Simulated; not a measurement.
**How BiAs (hypothetical, Fm-3m) expands on warming**

Wanted: α(T), C_P(T) and B(T) of BiAs (hypothetical) in the quasi-harmonic approximation. The crystal structure is hypothetical: it was made by swapping elements on a known structure type.

Calculated with an electronic-structure code; DFT PBEsol, scalar-relativistic, plane waves, PAW.

## (1) The structure

Symmetry: R-3m, No. 166, trigonal system. Conventional cell: a = 4.156 Å, b = 4.156 Å, c = 11.189 Å, α = 90.00°, β = 90.00°, γ = 120.00°. Bi has 6 As at 3.04 Å nearest. Nearest to As lie 6 Bi at 3.04 Å. Farther neighbours are not listed.

## (2) Probe on a coarse mesh

Before spending time, one coarse run tells the gap and the pressure of the starting cell.

The input, input.yaml:

```yaml
crystal:
  lattice:
    - [2.07808, 1.19978, 3.72958]
    - [-2.07808, 1.19978, 3.72958]
    - [0.0, -2.39956, 3.72958]
  atoms:
    - { symbol: Bi, position: [0.5, 0.5, 0.5] }
    - { symbol: As, position: [0.0, 0.0, 0.0] }
kpoints:
  mp_grid: { grid: [6, 6, 6] }
hamiltonian:
  xc: pbesol
scf:
  occupations: { method: gaussian, width: 0.1 }
output:
  forces: true
  stress: true
  eigenvalues: true
```

Started as:

```console
$ dft run input.yaml --threads 4 --pin off --max-ram 8192MiB --backend cpu --events-out ev --progress --plain --runs-dir out
```

Numbers of over 12 decimals in the logs are rounded to 6 here.

The program printed:

```text
Engine: dft, aarch64-unknown-linux-gnu
Pseudopotentials: kind: paw
Pseudopotential: Bi, paw, valence charge 15, recommended cutoff 420 eV (normal), Bi.paw
Pseudopotential: As, paw, valence charge 15, recommended cutoff 420 eV (normal), As.paw
Functional definition: PBEsol
  exchange = pbesol_x
  correlation = pbesol_c
Crystal: 2 atoms, lattice volume = 55.792 Å³
Basis set: ecut = 420 eV, 1087 PW (Γ), exchange–correlation on 60×60×60 points (8 copies of the dense FFT grid, shifted against one another)
Bands: 19, of which v1, the nominal top of the filled ones, is band 15 counted from 1 (14 counted from 0)
Symmetry: 12 space group operations
Space group: R-3m (ITA 166), of the structure as read, at distance tolerance 3.8e-5 Å
k-points: 32 of 216
Non-local potential: Bi, projectors of the file, l = 0: 2, l = 1: 2, l = 2: 2, l = 3: 2
Non-local potential: As, projectors of the file, l = 0: 2, l = 1: 2, l = 2: 3, l = 3: 1
PAW form: soft (Blöchl's): semilocal exchange-correlation on the pseudo side does not see the compensation charge
PAW frozen core: Bi, regenerated for the run's functional, and the local potential with it (the file was generated under x = pbe(κ = 0.804, μ = 0.219515), c = pbe(β = 0.066725))
PAW frozen core: As, regenerated for the run's functional, and the local potential with it (the file was generated under x = pbe(κ = 0.804, μ = 0.219515), c = pbe(β = 0.066725))
PAW one-centre angular grid: Bi, 590 points (default); XC on 64 Gauss nodes
PAW one-centre angular grid: As, 590 points (default); XC on 64 Gauss nodes
Initial density: superposition of atomic densities (neutral atoms: chi_scale 0, normalization atom), corrected by the library's trained network
Initial wavefunctions: pseudopotential atomic-orbital guess
Functional: x = pbesol(κ = 0.804, μ = 0.123457), c = pbesol(β = 0.046)
SCF iter   1: F=—  HF=-17054.918460 eV  |F-HF|=—  |Δ(HF+E_count)|=         —  Δρ=1.12e-3  dr2=5.86e-4  ethr=1.77e-3  ⟨swp⟩=5.8  Hψ=2841  notcnv=0
preconditioner: auto → Kerker (q_TF=auto, 2.460 Å⁻¹)  [metal: Δε(μ)=0.042 eV  Ē_g=9.213 eV  σ=0.100 eV  W_gap=0.23  n_scr=14 (ndim 8)  ℏωp=15.7 eV  f_vac=0.001  D(μ)=1.10/eV (n_scr^D=8)]
SCF iter   2: F=—  HF=-17054.917035 eV  |F-HF|=—  |Δ(HF+E_count)|=   1.43e-3  Δρ=8.19e-4  dr2=3.36e-4  ethr=1.95e-6  ⟨swp⟩=2.2  Hψ=1345  notcnv=0
SCF iter   3: F=—  HF=-17054.917015 eV  |F-HF|=—  |Δ(HF+E_count)|=   2.01e-5  Δρ=2.89e-4  dr2=6.33e-5  ethr=1.12e-6  ⟨swp⟩=2.0  Hψ=886  notcnv=0
SCF iter   4: F=—  HF=-17054.917021 eV  |F-HF|=—  |Δ(HF+E_count)|=   5.77e-6  Δρ=1.40e-4  dr2=1.58e-5  ethr=2.11e-7  ⟨swp⟩=1.0  Hψ=608  notcnv=0
SCF iter   5: F=—  HF=-17054.917022 eV  |F-HF|=—  |Δ(HF+E_count)|=   8.53e-7  Δρ=3.10e-5  dr2=7.22e-7  ethr=5.27e-8  ⟨swp⟩=1.9  Hψ=662  notcnv=0
SCF iter   6: F=-17054.917022 eV  HF=-17054.917022 eV  |F-HF|=1.74e-8  |Δ(HF+E_count)|=   3.21e-7  Δρ=7.73e-6  dr2=3.34e-8  ethr=3.33e-10  ⟨swp⟩=4.0  Hψ=2611  notcnv=0
SCF 1 converged in 6 iterations: F = -17054.917022 eV  dr2 = 3.34e-8
  greatest PAW one-centre occupation: 0.999 electrons in one spin orbital (limit 2), on the As atom at site 1 (counted from 0), in its partial waves of l = 2
SCF converged after 6 iterations
Free energy (F): -17054.917022 eV
Harris-Foulkes:  -17054.917022 eV  (|F-HF|=1.74e-8)
Internal energy: -17054.911538 eV  (E = F + TS)
E sigma→0 (E₀):  -17054.914280 eV
Entropy (-TS):   -0.005484 eV (-2.742 meV/atom)
Fermi energy:    9.986510 eV
--- Per-component energies (eV) ---
  E_band       = -339.512281
  E_kinetic    = 403.254979
  E_local      = -3221.003622  (includes V_loc(G=0)·N_el)
  E_nonlocal   = -105.823364
  E_hartree    = 1431.050339
  E_xc         = -228.369855
  E_vxc        = -222.519078  (∫ρ·V_xc dr)
  E_paw        = -12301.971034  (= ΣΔE_a)
  E_vpaw       = -55.522382  (= ΣTr[D̂ρ^β])
  E_aug_tail   = -0.000460  (compensation charges beyond the density's cutoff)
  E_ewald      = -3033.104701
  E_core_change = 1.056181  (= ΣΔE_core)
  E_smearing   = -0.005484  (= −TS)
  E_closure    = 0.000000  (closes the sum)
  Σ components = -17054.917022   (vs F -17054.917022, Δ=0.00e0)
--- Forces (eV/Å), atoms counted from 1 ---
  atom   1  Bi    -0.00000000     0.00000000    -0.00000000
  atom   2  As    -0.00000000     0.00000000     0.00000000
  max |Σ_I F_I| component: 3.37e-29 eV/Å
--- Stress (GPa, compression-positive) ---
       -2.473742      -0.000000       0.000000
       -0.000000      -2.473742      -0.000000
        0.000000      -0.000000      -6.684200
  P = ⅓ Tr σ = -3.8772 GPa (-38.772 kbar)
--- Band table (eV; the first three rows and the last of 32) ---
  k-point 0: bands = [... 11 lower, 3.2873, 7.7908, 8.8888, 8.8888, 13.5055, 13.5055, 13.8867, 15.0986]
  k-point 1: bands = [... 11 lower, 2.5590, 8.0159, 8.9085, 8.9186, 12.1556, 12.4975, 12.7444, 15.6039]
  k-point 2: bands = [... 11 lower, 0.9386, 8.4370, 9.1233, 9.1639, 10.4426, 11.0055, 11.1156, 16.3069]
  k-point 31: bands = [... 11 lower, -0.8381, 9.7534, 9.7534, 10.3140, 10.3859, 10.5683, 10.5683, 18.3504]
```

It took 0.57 s on 4 threads of Arm Neoverse V2, shared host; peak memory 0.35 GiB.

The column dr2 measures how far the density is from self-consistency, as an energy; F and HF (Harris–Foulkes) agree once it is small.

Numbers from this step:

```
pressure          : -3.877 GPa
volume per atom   : 27.90 Å³
gap on the k-mesh : 0 eV
```

The start is under -3.9 GPa at this level and looks like a metal on this mesh.

## (3) Relaxation

The vibrations must be taken about the equilibrium of this functional, not about the starting cell, so the structure is relaxed.

input.yaml, the sections that differ from step 2:

```yaml
kpoints:
  mp_grid: { grid: [12, 12, 12] }
output:
  forces: true
  stress: true
  eigenvalues: true
  write_density: true
  write_potential: true
  elf: true
  volumetric_format: npy
relax:
  adjacent_minimum: "off"
  f_tol: 0.005
  max_steps: 80
  cell: { stress_tol: 0.05 }
# crystal, hamiltonian, scf: as in step 2
```

The program printed:

```text
[...]
Crystal: 2 atoms, lattice volume = 55.792 Å³
Basis set: ecut = 420 eV, 1087 PW (Γ), exchange–correlation on 60×60×60 points (8 copies of the dense FFT grid, shifted against one another)
Bands: 19, of which v1, the nominal top of the filled ones, is band 15 counted from 1 (14 counted from 0)
Symmetry: 12 space group operations
[...]
k-points: 189 of 1728
[...]
SCF iter   1: F=—  HF=-17054.925829 eV  |F-HF|=—  |Δ(HF+E_count)|=         —  Δρ=1.48e-3  dr2=2.03e-3  ethr=1.77e-3  ⟨swp⟩=5.8  Hψ=16793  notcnv=0
[...]
SCF iter   6: F=-17054.924043 eV  HF=-17054.924043 eV  |F-HF|=3.93e-8  |Δ(HF+E_count)|=   2.30e-7  Δρ=1.34e-5  dr2=9.66e-8  ethr=3.33e-10  ⟨swp⟩=7.6  Hψ=25485  notcnv=0
SCF 1 converged in 6 iterations: F = -17054.924043 eV  dr2 = 9.66e-8
[...]
relax step   1: F+E_penalty+E_count = -17054.92404276 eV  Δ(F+E_penalty+E_count) = +0.000e0 eV  max|allowed force component| = 1.336e-28 eV/Å  Δτ_max = 0.0000 Å  P = -3.965 GPa  Ω = 55.792 Å³  (6 SCF iters, dr2 threshold 1.00e-7 eV, accepted)
Crystal: 2 atoms, lattice volume = 51.790 Å³
Basis set: ecut = 420 eV, 995 PW (Γ), exchange–correlation on 60×60×60 points (8 copies of the dense FFT grid, shifted against one another)
[...]
iter 1 solved again at ethr=2.01e-5 eV; its pass at ethr=3.10e-3 eV (dr2=6.03e-3 eV) is discarded
[...]
SCF iter   6: F=-17054.997207 eV  HF=-17054.997207 eV  |F-HF|=1.14e-8  |Δ(HF+E_count)|=   4.61e-8  Δρ=1.12e-5  dr2=7.21e-8  ethr=6.67e-10  ⟨swp⟩=11.9  Hψ=35869  notcnv=0
SCF 2 converged in 6 iterations: F = -17054.997207 eV  dr2 = 7.21e-8
relax step   2: F+E_penalty+E_count = -17054.99720680 eV  Δ(F+E_penalty+E_count) = -7.316e-2 eV  max|allowed force component| = 8.415e-30 eV/Å  Δτ_max = 0.0000 Å  P = +0.833 GPa  Ω = 51.790 Å³  energy of the carried Pulay correction = +6.897e-4 eV  (6 SCF iters, dr2 threshold 2.00e-7 eV, accepted)
Crystal: 2 atoms, lattice volume = 52.292 Å³
Basis set: ecut = 420 eV, 965 PW (Γ), exchange–correlation on 60×60×60 points (8 copies of the dense FFT grid, shifted against one another)
[...]
SCF iter   6: F=-17055.013814 eV  HF=-17055.013814 eV  |F-HF|=1.04e-9  |Δ(HF+E_count)|=   9.58e-8  Δρ=6.22e-6  dr2=1.94e-8  ethr=6.67e-10  ⟨swp⟩=11.0  Hψ=30195  notcnv=0
SCF 3 converged in 6 iterations: F = -17055.013814 eV  dr2 = 1.94e-8
relax step   3: F+E_penalty+E_count = -17055.01381354 eV  Δ(F+E_penalty+E_count) = -1.661e-2 eV  max|allowed force component| = 1.345e-28 eV/Å  Δτ_max = 0.0000 Å  P = +0.230 GPa  Ω = 52.292 Å³  energy of the carried Pulay correction = +6.034e-4 eV  (6 SCF iters, dr2 threshold 2.00e-7 eV, accepted)
[...]
relax step   4: F+E_penalty+E_count = -17055.01389923 eV  Δ(F+E_penalty+E_count) = -8.570e-5 eV  max|allowed force component| = 6.311e-29 eV/Å  Δτ_max = 0.0000 Å  P = -0.028 GPa  Ω = 52.483 Å³  energy of the carried Pulay correction = +5.698e-4 eV  (4 SCF iters, dr2 threshold 1.33e-7 eV, accepted)
[...]
SCF iter   6: F=-17055.013421 eV  HF=-17055.013421 eV  |F-HF|=1.09e-11  |Δ(HF+E_count)|=  1.78e-10  Δρ=1.75e-7  dr2=1.28e-11  ethr=1.00e-12  ⟨swp⟩=5.0  Hψ=18921  notcnv=0
SCF 5 converged in 6 iterations: F = -17055.013421 eV  dr2 = 1.28e-11
relax step   5: F+E_penalty+E_count = -17055.01342086 eV  Δ(F+E_penalty+E_count) = +4.784e-4 eV  max|allowed force component| = 3.366e-29 eV/Å  Δτ_max = 0.0000 Å  P = -0.031 GPa  Ω = 52.483 Å³  stress off target by 4.34e-2 GPa  SCF on the basis re-selected at this cell (its energy is not comparable with the rows above)  (6 SCF iters)
basis re-selected at this cell: Δ(F+E_penalty+E_count) = +4.784e-4 eV, ΔP = -0.002 GPa vs the last step (what re-selecting the basis moved, of the pressure what is left beyond the Pulay correction that the steps carried, after the strain that the cell walked since its last selection, with what the two solves' SCF thresholds leave and, on support functions, any second-order correction that the steps lacked; it is no m [...]
SCF converged after 6 iterations
Free energy (F): -17055.013421 eV
[...]
Internal energy: -17055.011636 eV  (E = F + TS)
E sigma→0 (E₀):  -17055.012528 eV
Entropy (-TS):   -0.001785 eV (-0.893 meV/atom)
Fermi energy:    10.967352 eV
[...]
--- Stress (GPa, compression-positive) ---
       -0.024584       0.000000      -0.000000
        0.000000      -0.024584       0.000000
       -0.000000       0.000000      -0.043370
  P = ⅓ Tr σ = -0.0308 GPa (-0.308 kbar)
--- Band table (eV; the first three rows and the last of 189) ---
  k-point 0: bands = [... 11 lower, 4.6637, 9.3433, 9.3480, 9.3480, 14.7722, 14.7722, 14.7739, 16.7084]
  k-point 1: bands = [... 11 lower, 4.3882, 9.3648, 9.3689, 9.4792, 14.3400, 14.4155, 14.4167, 16.5214]
  k-point 2: bands = [... 11 lower, 3.6817, 9.4340, 9.4377, 9.7637, 13.4909, 13.6396, 13.6402, 16.4618]
  k-point 188: bands = [... 11 lower, 0.0114, 10.2705, 10.2705, 10.7586, 11.0025, 11.0100, 11.0100, 19.8657]
--- Relaxed structure (4 steps of the walk, 4 accepted, 1 SCFs on fresh bases) ---
  F+E_penalty+E_count = -17055.01342086 eV   max|allowed force component| = 3.366e-29 eV/Å   (the final SCF, on the basis selected at the relaxed cell)
  cell:  # Å, volume = 52.4832 Å³
    - [2.100989, 1.213006, 3.432274]
    - [-2.100989, 1.213006, 3.432274]
    - [0, -2.426013, 3.432274]
  atoms:
    - { symbol: Bi, position: [0.5, 0.5, 0.5] }
    - { symbol: As, position: [0, 0, 0] }
```

The job ended after 13 s (4 threads; peak memory 0.5 GiB; 48 s of CPU time).

The steps of the relaxation:

| step | energy less that of the first step (eV) | largest force component (eV/Å) | pressure (GPa) | volume (Å³) |
| --- | --- | --- | --- | --- |
| 1 | 0.0000 | 0.0000 | -3.97 | 55.79 |
| 2 | -0.0732 | 0.0000 | 0.83 | 51.79 |
| 3 | -0.0898 | 0.0000 | 0.23 | 52.29 |
| 4 | -0.0899 | 0.0000 | -0.03 | 52.48 |
| 5* | -0.0894 | 0.0000 | -0.03 | 52.48 |

Relaxation steps marked * repeat the geometry before them on a plane-wave basis chosen anew for their cell, so energy and pressure can jump there.

Forces are held to the 12 operations that the run works with; a distortion that breaks them can't arise in this run.

| cell as run | before | after | change |
| --- | --- | --- | --- |
| a (Å) | 4.435 | 4.203 | -5.2 % |
| b (Å) | 4.435 | 4.203 | -5.2 % |
| c (Å) | 4.435 | 4.203 | -5.2 % |
| α (°) | 55.88 | 59.98 | +7.3 % |
| β (°) | 55.88 | 59.98 | +7.3 % |
| γ (°) | 55.88 | 59.98 | +7.3 % |
| volume (Å³/atom) | 27.90 | 26.24 | -5.9 % |

The relaxed structure:

```xyz
2
Lattice="2.1010 1.2130 3.4323 -2.1010 1.2130 3.4323 0.0000 -2.4260 3.4323" Properties=species:S:1:pos:R:3 pbc="T T T"
Bi    0.0000    0.0000    5.1484
As    0.0000    0.0000    0.0000
```

This step gave:

```
pressure          : -0.03085 GPa
volume per atom   : 26.24 Å³
gap on the k-mesh : 0.08795 eV
```

ELF in the ac plane of the conventional cell at fractional y = 0.333, with atoms of Bi and As within 0.2 Å of it. It is the smooth field of the valence electrons, not physical close to the nuclei.

Ten even steps from '0' (0.04) to '9' (0.65), each cell a mean:
```
68887533333334
56665445565544
33333456434565
31113564121465
32123465212465
44444456555654
57776444555444
78887532222234
68887521000124
56765320000013
45554310000012
45554321111123
44544335666543
43434579999975
42224799877998
52114898434799
52124898535899
43234699989997
44444457898864
44554333444323
45554311000113
45554310000013
67776420000013
78887521111124
```
Columns run along a (4.2 Å), rows up along c (10.3 Å), edges of the conventional cell, whose origin can differ from the input's. Atoms in or near the plane, at fractional coordinates: Bi at (0.67, 0.83), As at (0.67, 0.33).

Valence density in the ac plane of the conventional cell at fractional y = 0.333, with atoms of Bi and As within 0.2 Å of it. It is the smooth field of the valence electrons, not physical close to the nuclei.

Ten steps, logarithmic in the rise over the least value, from '_' (0 e/Å³) to '@' (24 e/Å³), each cell a mean:
```
..........________..________
__________....::::--::::....
__________..::==++**++==::..
__________..--++######**--..
__________..--++**##**++--..
__________....--==++==--::..
__......____......::......__
..........__________________
..........__________________
..........__________________
..........__________________
..........__________________
..........__________________
____________....::::::......
__________....--++**++--::..
__________..::++%%@@@@**::..
__________..::==##@@%%++::..
__________....::--====::....
__......____..............__
..........__________________
..........__________________
..........__________________
..........__________________
..........__________________
```
Columns run along a (4.2 Å), rows up along c (10.3 Å), edges of the conventional cell, whose origin can differ from the input's. Atoms in or near the plane, at fractional coordinates: Bi at (0.67, 0.83), As at (0.67, 0.33).

Electrostatic potential energy in the ac plane of the conventional cell at fractional y = 0.333, with atoms of Bi and As within 0.2 Å of it. With pseudopotentials it is smooth inside the atoms' cores, unlike the true potential.

Ten even steps from '_' (-53 eV) to '@' (15 eV), each cell a mean:
```
@@@@@@@@@@@@@@@@@@@@@@@@@@@@
@@@@@@@@@@@@@@%%##**##%%%%@@
@@@@@@@@@@@@##==..__..--##%%
@@@@@@@@@@%%**..________++%%
@@@@@@@@@@%%**..______..++%%
@@@@@@@@@@@@%%**--::--++%%@@
@@@@@@@@@@@@@@%%%%%%%%%%@@@@
@@@@@@@@@@@@@@@@@@@@@@@@@@@@
@@@@@@@@@@@@@@@@@@@@@@@@@@@@
@@@@@@@@@@@@@@@@@@@@@@@@@@@@
@@@@@@@@@@@@@@@@@@@@@@@@@@@@
@@%%%%%%@@@@@@@@@@@@@@@@@@@@
@@%%%%%%@@@@@@@@@@@@@@@@@@@@
@@@@@@@@@@@@@@%%%%%%%%%%@@@@
@@@@@@@@@@@@%%####%%####%%@@
@@@@@@@@@@@@####@@@@@@%%##@@
@@@@@@@@@@@@####@@@@@@####@@
@@@@@@@@@@@@@@##########%%@@
@@@@@@@@@@@@@@@@@@%%@@@@@@@@
@@%%%%%%@@@@@@@@@@@@@@@@@@@@
@@%%%%%%@@@@@@@@@@@@@@@@@@@@
@@@@@@@@@@@@@@@@@@@@@@@@@@@@
@@@@@@@@@@@@@@@@@@@@@@@@@@@@
@@@@@@@@@@@@@@@@@@@@@@@@@@@@
```
Columns run along a (4.2 Å; values clipped at the 3rd and 97th percentile), rows up along c (10.3 Å), edges of the conventional cell, whose origin can differ from the input's. Atoms in or near the plane, at fractional coordinates: Bi at (0.67, 0.83), As at (0.67, 0.33).

The relaxation ends with a pressure of -0.03 GPa.

(Part 1 of 4 ends here.)

[Logs are printed without paths, hosts, clocks, repeated set-up lines and the standing remarks that a program may print on its own settings, such as how far it seeks lower states.]

[Hosts, paths, dates, database ids (printed as entryN), source tags and the programs' standing remarks are cut or masked in the printed files.]

[A step with changed settings may run another functional than the one named; its input shows which.]
